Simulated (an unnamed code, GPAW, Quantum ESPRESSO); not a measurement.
# Effective band structure of SrMgAl4Si4 (Mg on 50 % of the Sr sites, one arrangement), part 7 of 8

Aim: the bands of SrMgAl4Si4 (Mg on 50 % of the Sr sites, one arrangement) unfolded onto the small cell's zone, to see what the second element does to them.

unnamed code, Quantum ESPRESSO 7.5 and GPAW 26.7.0; DFT, PBEsol, plane-wave PAW, default files, scalar-relativistic (the session's first sound run).

So far. Step 3 (Unfolding onto the small cell): The largest force component on a free atom is 0.008 eV/Å, so the atoms are at rest for these settings too. At the Fermi level the DOS is 3.10 states/eV a cell, and on the broadened curves Si 3p holds 52 % of the total there. Step 4 (The same cell in Quantum ESPRESSO): The run ends at a pressure of 0.25 GPa, with forces up to 0.016 eV/Å.

The structure was built from a prototype and need not be the compound's stable phase.

### 7. The same cell in GPAW

This step: DFT, PBEsol, PAW datasets of GPAW, plane waves, scalar-relativistic (GPAW 26.7.0).

GPAW, with its own PAW datasets and plane waves, is a further check on the main run's cell.

Input file run.py:

```python
import json
import numpy as np
from ase import Atoms
from ase.parallel import paropen
from gpaw import GPAW, PW, FermiDirac, Mixer, MixerDif, setup_paths

setup_paths.insert(0, '.')
atoms = Atoms(['Mg', 'Sr', 'Sr', 'Mg', 'Si', 'Si', 'Si', 'Si', 'Si', 'Si', 'Si', 'Si', 'Al', 'Al', 'Al', 'Al', 'Al', 'Al', 'Al', 'Al'],
              cell=[[-4.123505, 0.0, 6.96437], [-4.123505, 0.0, -6.96437], [4.123505, -7.14212, 0.0]],
              scaled_positions=[[0.5, 0.5, 0.5], [0.5, 0.5, -0.0], [0.0, -0.0, 0.5], [0.0, -0.0, -0.0], [0.459798, 0.198486, 0.170916], [0.467271, 0.210971, 0.660732], [0.967271, 0.710971, 0.160732], [0.959798, 0.698486, 0.670916], [0.532729, 0.789029, 0.339268], [0.540202, 0.801514, 0.829084], [0.040202, 0.301514, 0.329084], [0.032729, 0.289029, 0.839268], [0.649483, 0.014909, 0.167696], [0.6461, 0.022026, 0.665937], [0.1461, 0.522026, 0.165937], [0.149483, 0.514909, 0.667696], [0.3539, 0.977974, 0.334063], [0.350517, 0.985091, 0.832304], [0.850517, 0.485091, 0.332304], [0.8539, 0.477974, 0.834063]],
              pbc=(True, True, True))
params = dict(mode=PW(420),
              xc='PBEsol',
              kpts={'size': (6, 6, 4), 'gamma': True},
              occupations=FermiDirac(0.05),
              nbands=-22,
              maxiter=200,
              txt='gs.txt')
atoms.calc = calc = GPAW(**params)
atoms.get_potential_energy()
ef = calc.get_fermi_level()
nk, ns = len(calc.get_ibz_k_points()), calc.get_number_of_spins()
out = dict(free=atoms.get_potential_energy(force_consistent=True), ef=ef, nel=calc.get_number_of_electrons(), cell=atoms.cell[:], frac=atoms.get_scaled_positions(wrap=False),
           eig=[[calc.get_eigenvalues(k, s) for k in range(nk)] for s in range(ns)], forces=atoms.get_forces(apply_constraint=False))
out['site_potential'] = calc.get_atomic_electrostatic_potentials()
dos = calc.dos(shift_fermi_level=False)
e = ef + np.arange(-30, 12, 0.05)
out['e'], out['dos'] = e - ef, dos.raw_dos(e, width=0.1)
kpts = [[0.0, 0.0, 0.0], [-0.05, -0.05, 0.0], [-0.1, -0.1, 0.0], [-0.15, -0.15, 0.0], ..., [0.166667, 0.166667, 0.333334]]  # list cut here
bands = calc.fixed_density(kpts=kpts, symmetry='off', txt='bands.txt', convergence={'bands': -5})
out['band_e'] = [[bands.get_eigenvalues(k, s) for k in range(len(kpts))] for s in range(ns)]
bands.write('bands.gpw', mode='all')
with paropen('out.json', 'w') as f:
    json.dump(out, f, default=lambda a: a.tolist())
```

Command:

```bash
$ gpaw-setup -f PBEsol Mg > setup.log
$ gpaw-setup -f PBEsol Sr > setup.log
$ gpaw-setup -f PBEsol Si > setup.log
$ gpaw-setup -f PBEsol Al > setup.log
$ OMP_NUM_THREADS=1 mpirun -n 8 gpaw python run.py > run.log
```

Numbers of over 12 decimals in the logs are rounded to 6 here.

The program printed:

```text
__  _  _
 | _ |_)|_||  |
 |__||  | ||/\| - 26.7.0

units:  Angstrom and eV
cores:  8
OpenMP: True

Versions:

Paths:

Git-hashes:

OMP_NUM_THREADS: 1

Environment variables:
  GPAW_CPUPY:          False
  GPAW_DEBUG:          False
  GPAW_MPI_BACKEND:    cgpaw
  GPAW_MPI_OPTIONS:    None
  GPAW_NO_C_EXTENSION: False
  GPAW_NO_GPU_MPI:     False
  GPAW_TRACE:          False
  GPAW_USE_GPUS:       False

Input parameters:
  mode=PW(ecut=420.0),
  kpts=MonkhorstPack(size=(6, 6, 4), gamma=True),
  maxiter=200,
  nbands=-22,
  occupations=Occupations(name='fermi-dirac', width=0.05, fixmagmom=False),
  xc=XC(name='PBEsol')

Diagonalizing LCAO Hamiltonian
Converting LCAO to pw mode

                    Al

              Al       Al
          Si        Si
                Sr        Mg
             Si  Al    Si
                   Mg        Sr

               Si   Al  Si

                 Si    Al  Si
              Al

                 Al

Atoms  # Å, Bohr magnetons
|    | symbol |         x |         y |         z |    initial magnetic moments |
|----|--------|-----------|-----------|-----------|-----------------------------|
|  0 |     Mg | -2.061752 | -3.571060 |  0.000000 | ( 0.0000,  0.0000,  0.0000) |
|  1 |     Sr | -4.123505 |  0.000000 |  0.000000 | ( 0.0000,  0.0000,  0.0000) |
|  2 |     Sr |  2.061752 | -3.571060 |  0.000000 | ( 0.0000,  0.0000,  0.0000) |
|  3 |     Mg |  0.000000 |  0.000000 |  0.000000 | ( 0.0000,  0.0000,  0.0000) |
|  4 |     Si | -2.009664 | -1.220703 |  1.819873 | ( 0.0000,  0.0000,  0.0000) |
|  5 |     Si | -0.072203 | -4.719027 |  1.784968 | ( 0.0000,  0.0000,  0.0000) |
|  6 |     Si | -6.257460 | -1.147967 |  1.784968 | ( 0.0000,  0.0000,  0.0000) |
|  7 |     Si | -4.071417 | -4.791763 |  1.819873 | ( 0.0000,  0.0000,  0.0000) |
|  8 |     Si | -4.051302 | -2.423093 | -1.784968 | ( 0.0000,  0.0000,  0.0000) |
|  9 |     Si | -2.113841 | -5.921417 | -1.819873 | ( 0.0000,  0.0000,  0.0000) |
| 10 |     Si | -0.052088 | -2.350357 | -1.819873 | ( 0.0000,  0.0000,  0.0000) |
| 11 |     Si |  2.133955 | -5.994153 | -1.784968 | ( 0.0000,  0.0000,  0.0000) |
| 12 |     Al | -2.048128 | -1.197705 |  4.419408 | ( 0.0000,  0.0000,  0.0000) |
| 13 |     Al | -0.009026 | -4.756202 |  4.346282 | ( 0.0000,  0.0000,  0.0000) |
| 14 |     Al | -2.070779 | -1.185142 | -2.618088 | ( 0.0000,  0.0000,  0.0000) |
| 15 |     Al |  0.013624 | -4.768765 | -2.544962 | ( 0.0000,  0.0000,  0.0000) |
| 16 |     Al | -4.114479 | -2.385918 | -4.346282 | ( 0.0000,  0.0000,  0.0000) |
| 17 |     Al | -2.075377 | -5.944415 | -4.419408 | ( 0.0000,  0.0000,  0.0000) |
| 18 |     Al | -4.137129 | -2.373355 |  2.544962 | ( 0.0000,  0.0000,  0.0000) |
| 19 |     Al | -2.052726 | -5.956978 |  2.618088 | ( 0.0000,  0.0000,  0.0000) |

Unit cell  # Å
| periodic |         x |         y |         z |  lengths |     angles |
|----------|-----------|-----------|-----------|----------|------------|
|      yes | -4.123505 |  0.000000 |  6.964370 | 8.093562 | 104.758169 |
|      yes | -4.123505 |  0.000000 | -6.964370 | 8.093562 | 104.758169 |
|      yes |  4.123505 | -7.142120 |  0.000000 | 8.247010 | 118.741649 |

Number of symmetries: 2
Symmetry operations  # r_c * U_cc + t_c -> r_c
|   | kind |            matrix            |
|---|------|------------------------------|
| 0 |  E   |  1, 0, 0,  0, 1, 0,  0, 0, 1 |
| 1 |  i   | -1, 0, 0,  0,-1, 0,  0, 0,-1 |

BZ-sampling:
  Number of BZ points: 144
  Number of IBZ points: 76

  Monkhorst-Pack size: [6, 6, 4]
  Monkhorst-Pack shift: [0.083333, 0.083333, 0.125]

K-points  # in reciprocal-cell coordinates
|     |                                coordinates |     weight |
|-----|--------------------------------------------|------------|
|   0 | (  0.00000000,   0.00000000,   0.00000000) | 0.00694444 |
|   1 | (  0.00000000,   0.00000000,   0.25000000) | 0.01388889 |
|   2 | (  0.00000000,   0.00000000,   0.50000000) | 0.00694444 |
|   3 | (  0.00000000,   0.16666667,  -0.25000000) | 0.01388889 |
|   4 | (  0.00000000,   0.16666667,   0.00000000) | 0.01388889 |
|   5 | (  0.00000000,   0.16666667,   0.25000000) | 0.01388889 |
|   6 | (  0.00000000,   0.16666667,   0.50000000) | 0.01388889 |
|   7 | (  0.00000000,   0.33333333,  -0.25000000) | 0.01388889 |
|   8 | (  0.00000000,   0.33333333,   0.00000000) | 0.01388889 |
|   9 | (  0.00000000,   0.33333333,   0.25000000) | 0.01388889 |
| ... |                                            |            |
|  75 | (  0.50000000,   0.50000000,   0.50000000) | 0.00694444 |

Plane wave coefficients: 8048
Cutoff: 420.0 eV

Spin-components: 1 (collinear spins)
Bands:           70
Projectors:      100
Spin-degeneracy: 2
Datatype:        complex128

  Storage: CPU
  Wave functions: 683_428_480 bytes (85_428_560 per core)
  Projectors: 478_399_936 bytes (59_799_992 per core)

Parallelization:
  kpt:    8
  domain: 1
  band:   1

Density:
  Valence electrons: 96.0
  Components: 1
  Grid points: [40 40 40]
  Charge: 0.0  # |e|

Potential:
  Grid points: [40 40 40]

species:
  Mg:
    name:    Magnesium
    Z:       12.0
    valence: 10
    core:    2
    charge:  0.0  # [|e|]
    compensation charges:
      type: gauss
      rc: 0.33  # [Å]
      lmax: 2
    cutoffs:
      filter: 1.86  # [Å]
      core: 0.54  # [Å]
    projectors
    | kind |    occ | energy [eV] | rcut [Å] |
    |------|--------|-------------|----------|
    |   2s |  2.000 |     -79.588 |    1.090 |
    |   3s |  2.000 |      -4.679 |    1.090 |
    |   2p |  6.000 |     -46.550 |    1.085 |
    |   3p |  0.000 |      -1.306 |    1.085 |
    |    d |        |       0.000 |    1.037 |

    Using partial waves for Mg as LCAO basis

  Sr:
    name:    Strontium
    Z:       38.0
    valence: 10
    core:    28
    charge:  0.0  # [|e|]
    compensation charges:
      type: gauss
      rc: 0.40  # [Å]
      lmax: 2
    cutoffs:
      filter: 2.39  # [Å]
      core: 1.85  # [Å]
    projectors
    | kind |    occ | energy [eV] | rcut [Å] |
    |------|--------|-------------|----------|
    |   4s |  2.000 |     -40.857 |    1.291 |
    |   5s |  2.000 |      -3.535 |    1.291 |
    |   4p |  6.000 |     -22.811 |    1.291 |
    |    p |        |       4.401 |    1.291 |
    |    d |        |       0.000 |    1.254 |

    Using partial waves for Sr as LCAO basis

  Si:
    name:    Silicon
    Z:       14.0
    valence: 4
    core:    10
    charge:  0.0  # [|e|]
    compensation charges:
      type: gauss
      rc: 0.33  # [Å]
      lmax: 2
    cutoffs:
      filter: 1.86  # [Å]
      core: 2.06  # [Å]
    projectors
    | kind |    occ | energy [eV] | rcut [Å] |
    |------|--------|-------------|----------|
    |   3s |  2.000 |     -10.768 |    1.058 |
    |   3p |  2.000 |      -4.057 |    1.058 |
    |    s |        |      16.444 |    1.058 |
    |    p |        |      23.155 |    1.058 |
    |    d |        |       0.000 |    1.058 |

    Using partial waves for Si as LCAO basis

  Al:
    name:    Aluminium
    Z:       13.0
    valence: 3
    core:    10
    charge:  0.0  # [|e|]
    compensation charges:
      type: gauss
      rc: 0.34  # [Å]
      lmax: 2
    cutoffs:
      filter: 1.91  # [Å]
      core: 2.36  # [Å]
    projectors
    | kind |    occ | energy [eV] | rcut [Å] |
    |------|--------|-------------|----------|
    |   3s |  2.000 |      -7.715 |    1.085 |
    |   3p |  1.000 |      -2.689 |    1.085 |
    |    s |        |      19.497 |    1.085 |
    |    p |        |      24.522 |    1.085 |
    |    d |        |       0.000 |    1.085 |

    Using partial waves for Al as LCAO basis

Reference energy: -299459.137450  # eV

eigensolver:
  PPCG
  Converge bands: occupied
  niter=2

density mixing:
  MSR1-Mixer
  Pratt-step length: 0.05
  Maximum mixing coefficient: 0.75
  Old densities: 10
  SVD Regularization: 0.005
  Good broyden scale: 1.0
  Trust region scale: 1.0
  Backstep threshold: 4.0
  History deletion threshold: 6.0
  Fourier metric: weight=20.0, sigma=0.015

occupation numbers:
  Fermi-Dirac:
    width: 0.0500  # eV

poisson solver:
  ecut: 3360.0  # eV

xc functional:
  name: PBEsol with 2 nearest neighbor stencil

convergence criteria:
- Maximum [total energy] change in last 3 cyles: 0.0005 eV / valence electron
- Maximum integral of absolute [dens]ity change: 0.0001 electrons / valence electron
- Maximum integral of absolute [eigenst]ate change: 4e-08 eV^2 / valence electron
maximum number of iterations: 200

SCF iterations
|iter     |      energy | eigst |  dens |
|---------|-------------|-------|-------|
|iter:   1|  -90.463398 | +0.04 |       |
|iter:   2|  -90.276823 | -1.40 | -0.95 |
|iter:   3|  -90.040378 | -0.53 | -0.99 |
|iter:   4|  -88.793222 | -0.92 | -1.23 |
|iter:   5|  -88.521119 | -2.08 | -1.51 |
|iter:   6|  -88.521857 | -3.16 | -1.98 |
|iter:   7|  -88.519776c| -3.95 | -2.44 |
|iter:   8|  -88.519645c| -4.96 | -3.03 |
|iter:   9|  -88.519632c| -5.84 | -3.45 |
|iter:  10|  -88.519628c| -7.14 | -3.81 |
|iter:  11|  -88.519627c| -7.53c| -4.30c|

Converged in 11 steps
Energy contributions relative to reference atoms: (reference = -299459.137450)

Energy contributions:
  Kinetic:         111.106022
  Coulomb:         -79.540898
  Zero:             -0.919049
  External:          0.000000
  Xc:             -119.152864
  Entropy:          -0.025678
  Spinorbit:         0.000000
  ----------------------------
  Free energy:     -88.532466
  Extrapolated:    -88.519627

dipole moment: (22.110826, 38.297074, 0.000000)  # |e|*Ang

Fermi level: 5.609
Eigenvalues  # (at kpt = [0.000, 0.000, 0.000])
| band index |      eig [eV] | occ [0-2] |
|------------|---------------|-----------|
|          0 |       -70.747 |     2.000 |
|        ... |               |           |
|         39 |         4.359 |     2.000 |
|         40 |         4.418 |     2.000 |
|         41 |         4.461 |     2.000 |
|         42 |         4.507 |     2.000 |
|         43 |         4.614 |     2.000 |
|         44 |         4.635 |     2.000 |
|         45 |         5.273 |     1.998 |
|         46 |         5.497 |     1.806 |
|         47 |         5.893 |     0.007 |
|         48 |         5.920 |     0.004 |
|         49 |         6.048 |     0.000 |
|         50 |         6.090 |     0.000 |
|         51 |         6.276 |     0.000 |
|         52 |         6.400 |     0.000 |
|         53 |         6.519 |     0.000 |
|         54 |         6.635 |     0.000 |
|        ... |               |           |
|         69 |        11.120 |     0.000 |

No gap
No difference between direct/indirect transitions

Forces  # eV/Ang
|        x |        y |        z |
|----------|----------|----------|
|  0.00000 |  0.00000 |  0.00000 |  # Mg   0
|  0.00000 |  0.00000 |  0.00000 |  # Sr   1
|  0.00000 |  0.00000 |  0.00000 |  # Sr   2
|  0.00000 |  0.00000 |  0.00000 |  # Mg   3
|  0.00424 | -0.00304 |  0.00049 |  # Si   4
| -0.01427 |  0.00768 |  0.00752 |  # Si   5
| -0.01427 |  0.00768 |  0.00752 |  # Si   6
|  0.00424 | -0.00304 |  0.00049 |  # Si   7
|  0.01427 | -0.00768 | -0.00752 |  # Si   8
| -0.00424 |  0.00304 | -0.00049 |  # Si   9
| -0.00424 |  0.00304 | -0.00049 |  # Si  10
|  0.01427 | -0.00768 | -0.00752 |  # Si  11
| -0.00576 |  0.00278 |  0.00327 |  # Al  12
|  0.00224 | -0.00195 |  0.00156 |  # Al  13
|  0.00224 | -0.00195 |  0.00156 |  # Al  14
| -0.00576 |  0.00278 |  0.00327 |  # Al  15
| -0.00224 |  0.00195 | -0.00156 |  # Al  16
|  0.00576 | -0.00278 | -0.00327 |  # Al  17
|  0.00576 | -0.00278 | -0.00327 |  # Al  18
| -0.00224 |  0.00195 | -0.00156 |  # Al  19

```

Hardware: 8 MPI ranks of Arm Neoverse V2, shared host.

This step gave:

- free energy: -88.5325 eV
- Fermi energy: 5.609 eV
- DOS at the Fermi level: 3.093 states/eV/cell

A(k,E), total over k along the path and E. Zero: Fermi level.

Ten even steps from '0' (0.02 eV⁻¹) to '9' (3.84 eV⁻¹), each cell a mean:
```
797433133213644976434533100131
964533431200365399877332111233
232121012101246622343124211322
453101112000012342113422346744
422200111121100134331134466210
863231010000001387521001331000
344523310000014533464321110000
222243320000132223564123443221
543122121101322355434523334334
123423224435313210112564223332
011323543463122200112235554320
002121354222232100023311112222
001123112001221000022441000211
000223101213521000100022000033
001331333454242000100002200011
112121111453311111000001233345
210002332101000121000000244431
000000000000000000000000000000
000000000000000000000000000000
000012111112210000000000122211
112221233452122110000002222236
221000233212000122100121023321
```
Columns: k along the path (Å⁻¹) from 0 to 4.24 (not evenly spaced); rows upwards: E (eV) from -8.7 to 3.13.

Peaks of A(k,E) at the labelled points: for each region the eleven nearest the zero at most, each over 6 % of that point's highest, and the highest may be left out; weight and spread sum the levels within three half widths or 0.3 eV, so near peaks share levels. Peaks of the spectral function, the first 40 of 57 rows:

```csv
point,weight on,E (eV),A (1/eV),weight near the peak,rms spread of levels (eV)
Γ,total,-8.34,2.042,0.96,0.019
Γ,total,-5.72,1.398,0.642,0.025
Γ,total,-5.12,0.86,0.358,0
Γ,total,-1.26,4.31,2.026,0.028
Γ,total,-0.1,2.457,2.698,0.191
Γ,total,0.3,4.506,3.016,0.222
Γ,total,0.9,2.323,1.757,0.259
Γ,total,1.28,1.75,1.438,0.185
Γ,total,2.62,5.292,3.596,0.134
M,total,-8.66,2.196,1.003,0.001
M,total,-7.78,2.178,0.993,0.015
M,total,-5.8,2.216,1.064,0.083
M,total,-4.6,2.152,0.97,0
M,total,-3.12,2.223,0.928,0
M,total,-2.46,3.629,1.934,0.09
M,total,-1,2.358,1.079,0.05
M,total,-0.34,2.147,0.932,0
M,total,1.18,1.02,0.577,0.136
M,total,2.44,2.719,1.551,0.076
K,total,-7.96,4.103,2.004,0.065
K,total,-5.04,4.438,2.909,0.183
K,total,-4.66,2.662,2.96,0.188
K,total,-3.74,0.423,0.101,0
K,total,-2.88,1.22,1.608,0.17
K,total,-2.48,3.446,2.735,0.226
K,total,-1.4,0.416,0.25,0.211
K,total,0.66,1.414,0.65,0
K,total,1.68,0.392,0.153,0
K,total,2.82,0.441,0.336,0.204
A,total,-3.56,1.791,0.772,0
A,total,-2.96,1.858,0.866,0.05
A,total,-2.12,0.853,0.325,0.088
A,total,-1.02,4.485,2.059,0.022
A,total,-0.2,4.314,1.958,0.021
A,total,0.74,2.298,0.978,0
A,total,2.12,4.347,3.093,0.182
L,total,-7.68,2.196,1.007,0.017
L,total,-5.82,2.384,1.936,0.203
L,total,-5.42,2.292,1.936,0.203
L,total,-2.42,2.678,2.066,0.147
```

The DOS has structure finer than the step of the table below, so its rows give means over 0.5 eV, whole bins alone (the curve runs from -18.3 to 2.7 eV). Peaks (eV: height): -16.90: 53.1, -7.70: 15.1, -2.50: 13.6.

The DOS by E, zero at the Fermi level; means over each step:

```csv
E (eV),DOS (states/eV/cell)
-18.0,0
-17.5,0.00955
-17.0,22.4
-16.5,1.63
-16.0,0
-15.5,0
-15.0,0
-14.5,0
-14.0,0
-13.5,0
-13.0,0
-12.5,0
-12.0,0
-11.5,0
-11.0,0.00870
-10.5,1.49
-10.0,3.02
-9.5,3.39
-9.0,4.50
-8.5,6.01
-8.0,6.81
-7.5,6.76
-7.0,7.0e-4
-6.5,0
-6.0,1.82
-5.5,7.33
-5.0,6.78
-4.5,7.63
-4.0,7.13
-3.5,6.31
-3.0,8.91
-2.5,11.3
-2.0,10.5
-1.5,10.7
-1.0,10.4
-0.5,5.36
0.0,3.20
0.5,3.83
1.0,8.38
1.5,10.3
2.0,10.3
```

Levels are drawn here with a half width of 0.15 eV, so heights of A(k,E) don't compare between steps with other widths.

[end of part 7 of 8]

[Logs are printed without paths, hosts, clocks, repeated set-up lines and the standing remarks that a program may print on its own settings, such as how far it seeks lower states.]

[Hosts, paths, dates, database ids (printed as entryN), source tags and the programs' standing remarks are cut or masked in the printed files.]

[Maps of the electrostatic potential energy from the unnamed code leave out the sawtooth potential of an applied field or a dipole correction, so their vacuum need not be flat; work functions include it.]
